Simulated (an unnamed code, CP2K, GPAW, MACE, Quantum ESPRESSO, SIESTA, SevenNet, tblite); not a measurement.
# SIESTA runs on random packing of Li52Si48 (at. %) (94 atoms), part 2 of 2

Wanted: SIESTA inputs and outputs for random packing of Li52Si48 (at. %) (94 atoms), checked against a plane-wave reference.

Program: SIESTA 5.4.2; the method stands at each step. Banners, paths, timers and routine set-up lines are dropped from the logs unmarked, and long logs keep their key lines alone; longer cuts are marked. The potentials were converted by us to PSML.

So far. Step 2 (PBE, DZP, shift 0.01 Ry, mesh 300 Ry): Forces lie 18 % from the reference's. Step 3 (LDA, DZP, shift 0.01 Ry, mesh 300 Ry): Against the first run (18 %), the force difference from the reference is 11 %; another functional landing nearer a PBE reference means that errors partly cancel.

**4. PBE, DZP, shift 0.01 Ry, mesh 150 Ry**

Method: Kohn-Sham DFT, PBE, PseudoDojo 0.4.1 norm-conserving pseudopotentials (converted to PSML), numerical atomic orbitals (DZP), diagonalisation.

The pseudopotential files are exchanged too: the .psml files are now those for PBE.

input.fdf

```
SystemLabel cell
NumberOfAtoms 94
NumberOfSpecies 2
%block ChemicalSpeciesLabel
  1 3 Li
  2 14 Si
%endblock ChemicalSpeciesLabel
LatticeConstant 1.0 Ang
%block LatticeVectors
  12.10910 0.00000 0.00000
  0.00000 12.10910 0.00000
  0.00000 0.00000 12.10910
%endblock LatticeVectors
PAO.BasisSize DZP
PAO.EnergyShift 0.01 Ry
PAO.Polarization.NonPerturbative T
XC.Functional GGA
XC.Authors PBE
MeshCutoff 150 Ry
%block kgrid_Monkhorst_Pack
  1 0 0 0.0
  0 1 0 0.0
  0 0 1 0.0
%endblock kgrid_Monkhorst_Pack
SolutionMethod diagon
OccupationFunction FD
ElectronicTemperature 580 K
SCF.Mixer.Method Pulay
SCF.Mixer.Weight 0.05
SCF.Mixer.History 8
SCF.Mix Hamiltonian
MaxSCFIterations 300
SCF.DM.Tolerance 1e-04
SCF.H.Tolerance 1.0e-3 eV
WriteForces T
Write.HirshfeldPop T
Write.VoronoiPop T
Write.DM F
Write.H F
XML.Write F
AtomicCoordinatesFormat Fractional
%block AtomicCoordinatesAndAtomicSpecies
[... 94 atom lines left out: the same atoms as in the first run ...]
%endblock AtomicCoordinatesAndAtomicSpecies
```

Started as:

```sh
$ OMP_NUM_THREADS=1 mpirun -np 2 siesta < input.fdf > output.txt
```

Output:

```text
Version         : 5.4.2
reinit: System Name:
reinit: System Label: cell
initatom: Reading input for the pseudopotentials and atomic orbitals ----------
Species number:   1 Atomic number:    3 Label: Li
Species number:   2 Atomic number:   14 Label: Si
Ground state valence configuration (from tables):   2s01  2p00  3d00  4f00
[... lines left out ...]
        iscf     Eharris(eV)        E_KS(eV)     FreeEng(eV)     dDmax    Ef(eV) dHmax(eV)
[... lines left out ...]
SCF Convergence by DM+H criterion
[... lines left out ...]
SCF cycle converged after 23 iterations
[... lines left out ...]
   Max    7.853057
[... lines left out ...]
   Max    7.853057    constrained
Stress tensor Voigt[x,y,z,yz,xz,xy] (kbar):      -26.78      -41.75      -37.99        2.06        3.27       -8.32
[... lines left out ...]
siesta: FreeEng =    -14730.794330
[... lines left out ...]
siesta:         Fermi =      -5.531748
[... lines left out ...]
siesta:           0.02216010          0.00770586  eV/Ang**3
siesta:          35.50438797         12.34614980  kBar
    Orbital volume contribution        =         101.550573 eV
    (Free)E + p_basis*V_orbitals       =      -14629.243757 eV
    (Free)Eharris+ p_basis*V_orbitals  =      -14629.243773 eV
Hirshfeld Atomic Populations:
Atom #   charge [q] valence [e]  Species
     1    -0.047492    3.047492  Li
     2    -0.000823    3.000823  Li
     3     0.070475    2.929525  Li
[...]
50     0.039204    3.960796  Si
    51    -0.016431    4.016431  Si
    52    -0.016300    4.016300  Si
[...]
--------------------
 Total    -0.000003
Voronoi Atomic Populations:
Atom #   charge [q] valence [e]  Species
[...]
48    -0.054566    3.054566  Li
    49     0.073082    2.926918  Li
[...]
93     0.069410    3.930590  Si
    94    -0.004454    4.004454  Si
--------------------
 Total    -0.000003
```

Numbers from this run, and their distance from the reference:

- r.m.s. force component: 1.097 eV/Å
- r.m.s. difference of force components: 173.2 meV/Å
- longest difference of force vectors: 905.2 meV/Å
- force difference over r.m.s. force: 17.69 %
- slope of forces against the reference's: 1.112
- correlation of force components: 0.9925
- pressure: 3.55 GPa
- pressure difference: 1.39 GPa
- energy less the same-level run's: -5.459 meV/atom
- r.m.s. force difference from the same-level run: 1.073 meV/Å

This is a coarse setting, run to see what it loses.

Against the first run (18 %), the force difference from the reference is 18 %: the change moves forces by 1.1 meV/Å r.m.s., so most of the difference comes from elsewhere.

The difference per atom is largest on Si (0.37 eV/Å on average, against 0.075 on Li).

**5. All runs compared**

Differences are against the plane-wave reference, forces as r.m.s. over components; share is that over the reference's r.m.s. force, slope the least-squares factor from reference forces to these. Total energies of different programs have different zeros and aren't compared.

```tsv
run	Δ force, r.m.s. (meV/Å)	share (%)	slope	Δ pressure (GPa)
reference	-	-	-	-
SIESTA PBE, DZP, shift 0.01 Ry, mesh 300 Ry	173	17.7	1.112	1.32
SIESTA LDA, DZP, shift 0.01 Ry, mesh 300 Ry	106	10.8	1.045	-0.907
SIESTA PBE, DZP, shift 0.01 Ry, mesh 150 Ry (coarse)	173	17.7	1.112	1.39
```

Rows marked coarse were listed beforehand as settings not expected to be converged; some can still land near the reference.

Within one program, basis, potentials and functional, energies share a zero. Each run against its twin at the usual cutoff or grid and solver:

```tsv
run	twin	Δ energy (meV/atom)	Δ force, r.m.s. (meV/Å)
SIESTA PBE, DZP, shift 0.01 Ry, mesh 150 Ry	DZP, shift 0.01 Ry, mesh 300 Ry	-5.46	1.07
```

Further runs of this program without a result: SIESTA PBE, DZP, shift 0.001 Ry, mesh 300 Ry (cut off at its time limit).

**6. Results**

```
nearest in forces : SIESTA LDA, DZP, shift 0.01 Ry, mesh 300 Ry, 11 %
```

The PBE run in local orbitals, coarse settings apart, differs by 18 % (SIESTA PBE, DZP, shift 0.01 Ry, mesh 300 Ry); basis, grid and potentials can all enter. Rows with another functional or a dispersion term differ by 11 % (SIESTA LDA, DZP, shift 0.01 Ry, mesh 300 Ry), which mixes the change of model with differences of basis and potentials. Runs with settings chosen to be coarse differ by 18 % (SIESTA PBE, DZP, shift 0.01 Ry, mesh 150 Ry), their programs' other errors included. SIESTA PBE, DZP, shift 0.01 Ry, mesh 300 Ry stiffens the forces by a factor of 1.11 while following their directions (correlation 0.993); the slopes of the 3 SIESTA runs lie between 1.05 and 1.11; the difference isn't even, but is largest on one element. The reference's pressure holds the uncorrected Pulay stress of its 45 Ry basis, so small pressure differences, and their order, may be the reference's own error. The electron count is odd in these runs, and they have no spin polarisation, so the unpaired electron is spread evenly over both spins. The reference's pressure of 2.2 GPa belongs to a cell and atoms that aren't relaxed at this level. The electronic-structure runs sample only Γ, in a cell whose shortest periodic width is 12 Å, which is coarse for a cell with partly filled levels.

[Also dropped from logs without a mark: logging warnings of Python, and SIESTA's first energy breakdown and zero terms.]

[Logs are printed without paths, hosts, clocks, repeated set-up lines and the standing remarks that a program may print on its own settings, such as how far it seeks lower states.]

[Hosts, paths, dates, database ids (printed as entryN), source tags and the programs' standing remarks are cut or masked in the printed files.]

[This study's Quantum ESPRESSO runs used version 7.5.]
